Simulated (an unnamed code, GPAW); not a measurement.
## Geometry or basis: what sets the conductance of H2 in line between two Na chains

How well does H2 in line between two Na chains conduct once its atoms have relaxed, and how much do cheaper levels lose?

Main program and level: GPAW 26.7.0 and the unnamed code; unnamed-code plane waves; relaxation of the junction with the lead ends held, in the first sound run; inputs show where later runs differ.

This is a report of a sequence of runs, with most program output left out.

## 1. The structure

The cell holds 16 atoms: 14 Na and 2 H. Its edges and angles: a = 9.000 Å, b = 9.000 Å, c = 47.341 Å, α = 90.0°, β = 90.0°, γ = 90.0°. Regions: left lead, 7 atoms (7 Na); channel, 2 atoms (2 H); right lead, 7 atoms (7 Na). Vacuum lies along a and b. The structure is stacked along c, and the current runs across the ab planes.

## 2. Relaxation

Transmission follows bond lengths closely, so the atoms between the held lead ends are relaxed first, from a slightly shaken start that lets symmetry break.

input.yaml

```yaml
crystal:
  lattice:
    - [9.0, 0.0, 0.0]
    - [0.0, 9.0, 0.0]
    - [0.0, 0.0, 47.3414]
  atoms:
    - { symbol: Na, position: [0.5, 0.5, 0.0348532152] }
    - { symbol: Na, position: [0.5, 0.5, 0.1045596455] }
    - { symbol: Na, position: [0.5, 0.5, 0.1742660758] }
    - { symbol: Na, position: [0.5, 0.5, 0.2439725061] }
    - { symbol: Na, position: [0.5, 0.5, 0.3136789364] }
    - { symbol: Na, position: [0.4980175877, 0.5021026116, 0.384044] }
    - { symbol: Na, position: [0.5034364058, 0.506059487, 0.4528477045] }
    - { symbol: H, position: [0.501813924, 0.4987792611, 0.4901197376] }
    - { symbol: H, position: [0.4976538029, 0.5004538745, 0.5083974018] }
    - { symbol: Na, position: [0.4993617633, 0.5037341669, 0.5472696953] }
    - { symbol: Na, position: [0.5019078122, 0.5011504081, 0.6165035619] }
    - { symbol: Na, position: [0.5, 0.5, 0.6863210636] }
    - { symbol: Na, position: [0.5, 0.5, 0.7560274939] }
    - { symbol: Na, position: [0.5, 0.5, 0.8257339242] }
    - { symbol: Na, position: [0.5, 0.5, 0.8954403545] }
    - { symbol: Na, position: [0.5, 0.5, 0.9651467848] }
kpoints:
  mp_grid: { grid: [1, 1, 2] }
hamiltonian:
  xc: pbe
scf:
  occupations: { method: fermi_dirac, width: 0.1 }
relax:
  f_tol: 0.03
  max_steps: 80
  constraints: [{ sites: [0, 1, 2, 3, 4, 11, 12, 13, 14, 15] }]
```

Launch:

```sh
dft run input.yaml --threads 4 --pin off --max-ram 8192MiB --backend cpu --events-out ev --progress --plain --runs-dir out
```

It took 3.9 min on 4 threads of Arm Neoverse V1, shared host; peak memory 3.3 GiB.

The steps of the relaxation (22 of 29):

```csv
step,energy less that of the first step (eV),largest force component (eV/Å)
1,0.0000,2.5314
2,-0.4191,0.8965
4,-0.6288,0.2268
5,-0.6547,0.0561
6,-0.6906,0.0693
8,-0.7985,0.0915
9,-0.8590,0.0764
10,-0.9068,0.0850
12,-0.9757,0.0818
13,-1.0015,0.0630
14,-1.0252,0.0547
16,-1.0706,0.0493
17,-1.0907,0.0725
18,-1.1087,0.0802
20,-1.1375,0.0304
21,-1.1483,0.0211
22,-1.1566,0.0184
24,-1.1747,0.0160
25,-1.1747,0.0161
26,-1.1823,0.0341
28,-1.1868,0.0163
29,-1.1868,0.0164
```

The atoms that moved most (Å):

```csv
atom,dx,dy,dz,length
Na7,1.240,-0.135,-2.892,3.150
Na10,-1.151,-0.181,2.866,3.094
Na11,2.077,-0.209,0.257,2.103
Na6,-1.987,-0.111,-0.194,2.000
H9,-0.018,-0.389,-0.285,0.482
H8,-0.160,-0.343,-0.163,0.412
```

Numbers from this step:

* free energy: -20833.8311 eV
* smearing term TS: 0.2490 eV
* symmetry operations: 1

The relaxation lowered the energy of the cell by 1.19 eV.

## 3. Plane-wave reference (PBE)

Plane waves give the reference curve, free of the bias of atom-centred orbitals.

This step: unnamed-code plane waves; Landauer transmission by layers, zero bias (unnamed code).

input.yaml

```yaml
crystal:
  lattice:
    - [9.0, 0.0, 0.0]
    - [0.0, 9.0, 0.0]
    - [0.0, 0.0, 47.3414]
  atoms:
    - { symbol: Na, position: [0.5, 0.5, 0.0348532152] }
    - { symbol: Na, position: [0.5, 0.5, 0.1045596455] }
    - { symbol: Na, position: [0.5, 0.5, 0.1742660758] }
    - { symbol: Na, position: [0.5, 0.5, 0.2439725061] }
    - { symbol: Na, position: [0.5, 0.5, 0.3136789364] }
    - { symbol: Na, position: [0.2772251263, 0.4897509887, 0.3799437722] }
    - { symbol: Na, position: [0.6411880618, 0.4910307903, 0.3917568282] }
    - { symbol: H, position: [0.4840731012, 0.4606788921, 0.4866762146] }
    - { symbol: H, position: [0.4957035955, 0.4572009767, 0.5023877263] }
    - { symbol: Na, position: [0.3714316157, 0.4836444266, 0.6078149386] }
    - { symbol: Na, position: [0.7327072128, 0.477913471, 0.6219233158] }
    - { symbol: Na, position: [0.5, 0.5, 0.6863210636] }
    - { symbol: Na, position: [0.5, 0.5, 0.7560274939] }
    - { symbol: Na, position: [0.5, 0.5, 0.8257339242] }
    - { symbol: Na, position: [0.5, 0.5, 0.8954403545] }
    - { symbol: Na, position: [0.5, 0.5, 0.9651467848] }
kpoints:
  mp_grid: { grid: [1, 1, 2] }
hamiltonian:
  xc: pbe
scf:
  occupations: { method: fermi_dirac, width: 0.1 }
output:
  transmission:
    leads: [[0, 1]]
    e_range: [-2, 2]
    de: 0.025
    kmesh: [1, 1]
    reduced_basis: true
  write_potential: true
  write_density: true
  volumetric_format: npy
```

It took 89 s on 4 threads; peak memory 3.3 GiB; 4 min of CPU time.

Numbers from this step:

- free energy: -20833.8317 eV
- lead level: 0 eV from the Fermi level
- transmission at the Fermi level (one spin): 1.06e-4
- open channels of the lead at the Fermi level (one spin): 1
- step of the potential along the lead: 6 meV
- offset of the lead: 0 Å
- filling of the lead less its bulk value, in size: 11.4 meV
- conductance: 1.04e-4 G₀

One spin. Transmission, zone mean against energy, zero at the Fermi level:

```csv
energy (eV),"transmission, zone mean"
-2.000,0
-1.900,0
-1.800,0
-1.700,0
-1.600,0
-1.500,0
-1.400,0
-1.300,0
-1.200,0
-1.100,0
-1.000,0
-0.900,0
-0.800,8.6e-6
-0.700,1.6e-5
-0.600,2.3e-5
-0.500,3.2e-5
-0.400,4.3e-5
-0.300,5.8e-5
-0.200,7.7e-5
-0.100,9.5e-5
0.000,1.1e-4
0.100,1.0e-4
0.200,9.4e-5
0.300,8.3e-5
0.400,8.3e-5
0.500,3.2e-4
0.600,0.0547
0.700,9.1e-4
0.800,0.00328
0.900,0.0108
1.000,0.0343
1.100,0.138
1.200,0.0190
1.300,0.00144
1.400,3.0e-4
1.500,0.00351
1.600,0.00934
1.700,0.0182
1.800,0.0790
1.900,0.0654
2.000,0.0904
```

One spin. The open channels, zone mean by energy, zero at the Fermi level:

energy (eV), open channels, zone mean and a bar:
```
   -1.000       0.00 
   -0.800       1.00 ##########
   -0.600       1.00 ##########
   -0.400       1.00 ##########
   -0.200       1.00 ##########
    0.000       1.00 ##########
    0.200       1.00 ##########
    0.400       1.00 ##########
    0.600       1.00 ##########
    0.800       1.00 ##########
    1.000       1.00 ##########
    1.200       1.00 ##########
    1.400       1.00 ##########
    1.600       1.00 ##########
    1.800       3.00 ##############################
    2.000       3.00 ##############################
```

Crystal 0, spin -, k parallel (0, 0); distinct values, listed up to 1.5 1/Å. The Im kz of the slowest decaying states by energy, zero at the Fermi level:

```csv
energy (eV),decay 1 (Å⁻¹),decay 2 (Å⁻¹),decay 3 (Å⁻¹),decay 4 (Å⁻¹)
-2.000,0.529,1.02,1.08,1.16
-1.800,0.480,0.989,1.06,1.14
-1.600,0.424,0.961,1.03,1.11
-1.400,0.360,0.932,1.01,1.09
-1.200,0.281,0.902,0.983,1.07
-1.000,0.168,0.871,0.957,1.04
-0.800,0.839,0.930,1.02,1.16
-0.600,0.806,0.903,0.989,1.14
-0.400,0.771,0.874,0.963,1.11
-0.200,0.735,0.845,0.935,1.09
0.000,0.697,0.814,0.906,1.07
0.200,0.657,0.782,0.877,1.04
0.400,0.614,0.748,0.846,1.02
0.600,0.568,0.713,0.815,0.989
0.800,0.517,0.676,0.782,0.962
1.000,0.462,0.637,0.748,0.935
1.200,0.398,0.595,0.712,0.906
1.400,0.323,0.550,0.674,0.877
1.600,0.223,0.501,0.634,0.846
1.800,0.446,0.591,0.815,0.890
2.000,0.383,0.544,0.782,0.859
```

Crystal 0, spin -, k parallel (0, 0). The Re kz of states that move upwards by energy, zero at the Fermi level:

```
energy (eV)  channel 1 (Å⁻¹)  channel 2 (Å⁻¹)  channel 3 (Å⁻¹)
     -0.900                -                -                -
     -0.800            0.151                -                -
     -0.700            0.220                -                -
     -0.600            0.272                -                -
     -0.500            0.316                -                -
     -0.400            0.354                -                -
     -0.300            0.389                -                -
     -0.200            0.421                -                -
     -0.100            0.451                -                -
      0.000            0.479                -                -
      0.100            0.506                -                -
      0.200            0.531                -                -
      0.300            0.556                -                -
      0.400            0.579                -                -
      0.500            0.601                -                -
      0.600            0.623                -                -
      0.700            0.644                -                -
      0.800            0.665                -                -
      0.900            0.685                -                -
      1.000            0.705                -                -
      1.100            0.724                -                -
      1.200            0.743                -                -
      1.300            0.761                -                -
      1.400            0.780                -                -
      1.500            0.798                -                -
      1.600            0.816                -                -
      1.700            0.834                -                -
      1.800           0.0691           0.0691            0.853
      1.900            0.179            0.179            0.872
      2.000            0.243            0.243            0.893
```

The electrostatic potential energy of an electron (with the applied field's), less the Fermi level, planar mean oscillates, so the rows of the table below give means over windows of 3.25 Å about each position, cut where the curve ends. Its maxima inside the range that stand out by 2 % of the span (Å: eV): 3.3: 2.89, 6.7: 2.92, 9.9: 2.85, 13.2: 2.82, 16.1: 2.18, 21.9: 2.38, 23.4: 2.26, 25.0: 2.39, 31.2: 2.16, 34.2: 2.82, 37.4: 2.85, 40.7: 2.92, 44.1: 2.89. Its minima: 1.6: 1.57, 4.9: 1.59, 8.3: 1.56, 11.5: 1.52, 14.9: 1.23, 18.3: -0.163, 23.1: 2.12, 23.8: 2.12, 29.1: 0.0217, 32.4: 1.21, 35.8: 1.52, 39.1: 1.56, 42.5: 1.59, 45.7: 1.57.

The electrostatic potential energy of an electron (with the applied field's), less the Fermi level, planar mean by z; means over each step:

| z (Å) | electrostatic potential energy of an electron (with the applied field's), less the Fermi level, planar mean (eV) |
| --- | --- |
| 1.62 | 2.44 |
| 4.88 | 2.44 |
| 8.12 | 2.43 |
| 11.38 | 2.39 |
| 14.62 | 2.11 |
| 17.88 | 1.08 |
| 21.12 | 2.25 |
| 24.38 | 2.29 |
| 27.62 | 1.54 |
| 30.88 | 1.56 |
| 34.12 | 2.33 |
| 37.38 | 2.41 |
| 40.62 | 2.47 |
| 43.88 | 2.46 |
| 47.12 | 2.33 |

The valence density, planar mean oscillates, so the rows of the table below give means over windows of 3.33 Å about each position, cut where the curve ends. Its maxima inside the range that stand out by 2 % of the span (Å: e/Å³): 1.6: 0.141, 4.9: 0.138, 8.3: 0.141, 11.5: 0.142, 14.8: 0.140, 18.2: 0.178, 23.4: 0.0176, 28.8: 0.155, 29.4: 0.153, 32.5: 0.140, 35.8: 0.142, 39.1: 0.141, 42.5: 0.138, 45.7: 0.141. Its minima: 3.4: 0.00428, 6.5: 0.00444, 10.1: 0.00418, 12.9: 0.00488, 16.1: 0.00470, 21.6: 5.8e-4, 25.4: 3.3e-4, 29.1: 0.146, 31.2: 0.00480, 34.3: 0.00488, 37.3: 0.00419, 40.8: 0.00444, 43.9: 0.00428.

Valence density, planar mean against z; means over each step:

z (Å), valence density, planar mean (e/Å³) and a bar:
```
     1.67      0.033 ##############
     5.00      0.033 ##############
     8.32      0.033 ##############
    11.66      0.034 ##############
    14.98      0.034 ###############
    18.31      0.065 ##############################
    21.64      0.004 
    24.98      0.005 
    28.30      0.063 #############################
    31.63      0.035 ###############
    34.96      0.034 ###############
    38.30      0.033 ##############
    41.62      0.033 ##############
    44.95      0.033 ##############
```

T at the Fermi level is 1.1e-4 of 1 open channels a spin.

## 4. Double-zeta polarised basis

Localised orbitals split the wire into layers that couple to their neighbours alone, which is what the Green's function method needs; double zeta with polarisation is the usual level for numbers.

This step: GPAW LCAO, PAW setups; Landauer transmission from Green's functions with principal layers (ASE), zero bias (GPAW 26.7.0).

run.py

```python
import json
import numpy as np
from ase import Atoms
from ase.transport.calculators import TransportCalculator
from gpaw import GPAW, FermiDirac
from gpaw.lcao.tools import get_lcao_hamiltonian
from scipy.linalg import eigh

# The junction with lead layers at both ends, along the third cell vector
device = Atoms(
    ['Na', 'Na', 'Na', 'Na', 'Na', 'Na', 'Na', 'H', 'H', 'Na', 'Na', 'Na', 'Na', 'Na', 'Na', 'Na'],
    positions=[
        [4.50000, 4.50000, 1.65000],
        [4.50000, 4.50000, 4.95000],
        [4.50000, 4.50000, 8.25000],
        [4.50000, 4.50000, 11.55000],
        [4.50000, 4.50000, 14.85000],
        [2.49503, 4.40776, 17.98707],
        [5.77069, 4.41928, 18.54632],
        [4.35666, 4.14611, 23.03993],
        [4.46133, 4.11481, 23.78374],
        [3.34288, 4.35280, 28.77481],
        [6.59436, 4.30122, 29.44272],
        [4.50000, 4.50000, 32.49140],
        [4.50000, 4.50000, 35.79140],
        [4.50000, 4.50000, 39.09140],
        [4.50000, 4.50000, 42.39140],
        [4.50000, 4.50000, 45.69140]],
    cell=[[9.0, 0.0, 0.0], [0.0, 9.0, 0.0], [0.0, 0.0, 47.3414]],
    pbc=True)

# One principal layer of the lead: the first 4 atoms of the device
lead = Atoms(
    ['Na', 'Na', 'Na', 'Na'],
    positions=[
        [4.50000, 4.50000, 1.65000],
        [4.50000, 4.50000, 4.95000],
        [4.50000, 4.50000, 8.25000],
        [4.50000, 4.50000, 11.55000]],
    cell=[[9.0, 0.0, 0.0], [0.0, 9.0, 0.0], [0.0, 0.0, 13.2]],
    pbc=True)

settings = dict(mode='lcao', basis='dzp', xc='PBE', h=0.2,
                occupations=FermiDirac(0.1), maxiter=250,
                mixer=dict(beta=0.1, nmaxold=8, weight=100.0),
                convergence=dict(density=0.0001))
energies = np.arange(-2, 2 + 1e-9, 0.025)
eta = 0.0001
n1, n2 = 1, 1
# k and -k transmit alike, so half of the mesh across the current serves
mesh = [(i, j) for i in range(n1) for j in range(n2) if (i, j) <= (-i % n1, -j % n2)]
weights = np.array([1 if (i, j) == (-i % n1, -j % n2) else 2 for i, j in mesh]) / (n1 * n2)

# [... helper functions left out ...]
fermi_lead = ground_state(lead, (1, 1, 9), 'lead.txt')
fermi_device = ground_state(device, (1, 1, 2), 'device.txt')
# [... loop over the mesh left out, but for ...]
        # Shift the lead onto the potential of the device's first layer
        shift = ((H[:, 0, 0] - H0[:, 0, 0]) / S0[0, 0]).real.mean()
# [...]
kT = 8.617333e-5 * 300
bias = [0.1, 0.2, 0.5, 1.0, 1.5, 2.0]
# [... integrals and printing left out ...]
```

Launch:

```sh
OMP_NUM_THREADS=1 OPENBLAS_NUM_THREADS=1 python run.py
```

This step gave:

- conductance: 2.81e-4 G₀
- thermopower: -18.25 μV/K
- largest coupling past the next principal layer: 4.16e-12 eV
- largest misfit of the first principal layer: 0.09739 eV
- shift that aligns the lead: -0.002788 eV
- basis functions of the junction: 248
- basis functions of a principal layer: 68
- transmission at the Fermi level (one spin): 2.81e-4

One spin. Table of transmission, zone mean by energy, zero at the Fermi level:

| energy (eV) | transmission, zone mean |
| --- | --- |
| -2.000 | 0 |
| -1.800 | 0 |
| -1.600 | 0 |
| -1.400 | 0 |
| -1.200 | 0 |
| -1.000 | 0 |
| -0.800 | 3.5e-6 |
| -0.600 | 1.8e-5 |
| -0.400 | 5.6e-5 |
| -0.200 | 1.4e-4 |
| 0.000 | 2.8e-4 |
| 0.200 | 4.3e-4 |
| 0.400 | 8.2e-4 |
| 0.575 | 0.0609 |
| 0.600 | 0.00158 |
| 0.800 | 1.8e-6 |
| 1.000 | 0.00539 |
| 1.100 | 0.147 |
| 1.200 | 0.0267 |
| 1.400 | 0.00597 |
| 1.600 | 0.00239 |
| 1.775 | 0.0624 |
| 1.800 | 0.0219 |
| 2.000 | 0.0124 |

Crossings of the lead's bands, unfolded to its shortest repeat. Open channels, zone mean against energy, zero at the Fermi level:

```csv
energy (eV),"open channels, zone mean"
-0.900,0
-0.800,1
-0.700,1
-0.600,1
-0.500,1
-0.400,1
-0.300,1
-0.200,1
-0.100,1
0.000,1
0.100,1
0.200,1
0.300,1
0.400,1
0.500,1
0.600,1
0.700,1
0.800,1
0.900,1
1.000,1
1.100,1
1.200,1
1.300,1
1.400,1
1.500,1
1.600,1
1.700,1
1.800,3
1.900,3
2.000,3
```

Not self-consistent under bias; the bias window is split evenly. The current through one cell, from the zero-bias transmission by bias:

| bias (V) | current through one cell, from the zero-bias transmission (nA) |
| --- | --- |
| 0.100 | 2.17 |
| 0.200 | 4.35 |
| 0.500 | 11.0 |
| 1.000 | 48.6 |
| 1.500 | 222 |
| 2.000 | 252 |

The transmission of the three most open eigenchannels by energy, zero at the Fermi level:

```
energy (eV)  channel 1  channel 2  channel 3
     -0.700     5.7e-6          0          0
     -0.600     1.8e-5          0          0
     -0.500     3.4e-5          0          0
     -0.400     5.6e-5          0          0
     -0.300     9.1e-5          0          0
     -0.200     1.4e-4          0          0
     -0.100     2.1e-4          0          0
      0.000     2.8e-4          0          0
      0.100     3.5e-4          0          0
      0.200     4.3e-4          0          0
      0.300     5.4e-4          0          0
      0.400     8.2e-4          0          0
      0.500    0.00289          0          0
      0.600    0.00158          0          0
      0.700     7.8e-5    9.0e-12          0
      0.800     1.8e-6    7.1e-10          0
      0.900     3.6e-4    5.0e-12          0
      1.000    0.00539          0          0
      1.100      0.147          0          0
      1.200     0.0267          0          0
      1.300     0.0105          0          0
      1.400    0.00597          0          0
      1.500    0.00372          0          0
      1.600    0.00239    1.5e-12          0
      1.700    0.00165    1.9e-12    1.4e-12
      1.800     0.0211     7.2e-4     1.3e-4
      1.900     0.0119     3.5e-4     2.3e-4
      2.000     0.0119     3.4e-4     1.1e-4
```

At the Fermi level T is 2.8e-4 against 1.1e-4 in plane waves. Couplings past the next layer reach 4.2e-12 eV, small enough to drop; the matrix elements of the cell's first layer differ from the bulk lead's by up to 0.097 eV. That layer keeps its own values in the calculation, and only beyond it is the lead taken as perfect. The Fermi levels of lead and junction count from different zeros of potential, one for each periodic cell; with both set to zero, the small remaining shift is what aligns them. By hand: G = 2.81e-4 × 77.48 μS = 0.0217 μS, a resistance of 45979 kΩ; at 0.1 V a linear junction would pass 0.00217 μA, and the integral over the bias window gives 0.00217 μA. Mott's formula, S = -(π²/3)(k_B²T/e) d ln T/dE, has the prefactor 7.33 μV/K·eV at 300 K; T = 2.63e-4 at -0.025 eV and 2.98e-4 at 0.025 eV give a slope of 2.49 per eV and S = -18.2 μV/K, beside -18.2 μV/K from the thermal integral, which interpolates the same grid.

## 5. GPAW, szp: basis = "szp(dzp)"

The second zeta is dropped, the polarisation orbitals stay.

Edit run.py of step 4 so:

```diff
@@ -42,3 +42,3 @@
 
-settings = dict(mode='lcao', basis='dzp', xc='PBE', h=0.2,
+settings = dict(mode='lcao', basis='szp(dzp)', xc='PBE', h=0.2,
                 occupations=FermiDirac(0.1), maxiter=250,
```

Numbers from this step:

| Quantity | Value |
| --- | --- |
| conductance | 4.90e-4 G₀ |
| thermopower | -14.48 μV/K |
| largest coupling past the next principal layer | 4.06e-12 eV |
| largest misfit of the first principal layer | 0.09376 eV |
| shift that aligns the lead | -0.002522 eV |
| basis functions of the junction | 148 |
| basis functions of a principal layer | 40 |
| transmission at the Fermi level (one spin) | 4.91e-4 |

The conductance, 4.9e-4 G₀, lies 75 % above that of the dzp run.

## 6. Minimal basis

One function for each valence shell of the setup, as for a first survey of a large system.

Edit run.py of step 5 so:

```diff
@@ -42,3 +42,3 @@
 
-settings = dict(mode='lcao', basis='szp(dzp)', xc='PBE', h=0.2,
+settings = dict(mode='lcao', basis='sz(dzp)', xc='PBE', h=0.2,
                 occupations=FermiDirac(0.1), maxiter=250,
```

Numbers from this step:

* conductance: 7.63e-4 G₀
* thermopower: -15.33 μV/K
* largest coupling past the next principal layer: 4.26e-12 eV
* largest misfit of the first principal layer: 0.09238 eV
* shift that aligns the lead: -0.002735 eV
* basis functions of the junction: 100
* basis functions of a principal layer: 28
* transmission at the Fermi level (one spin): 7.64e-4

The conductance, 7.6e-4 G₀, lies 172 % above that of the dzp run.

(Part 1 of 2 ends here.)

[Logs are printed without paths, hosts, clocks, repeated set-up lines and the standing remarks that a program may print on its own settings, such as how far it seeks lower states.]

[Hosts, paths, dates, database ids (printed as entryN), source tags and the programs' standing remarks are cut or masked in the printed files.]
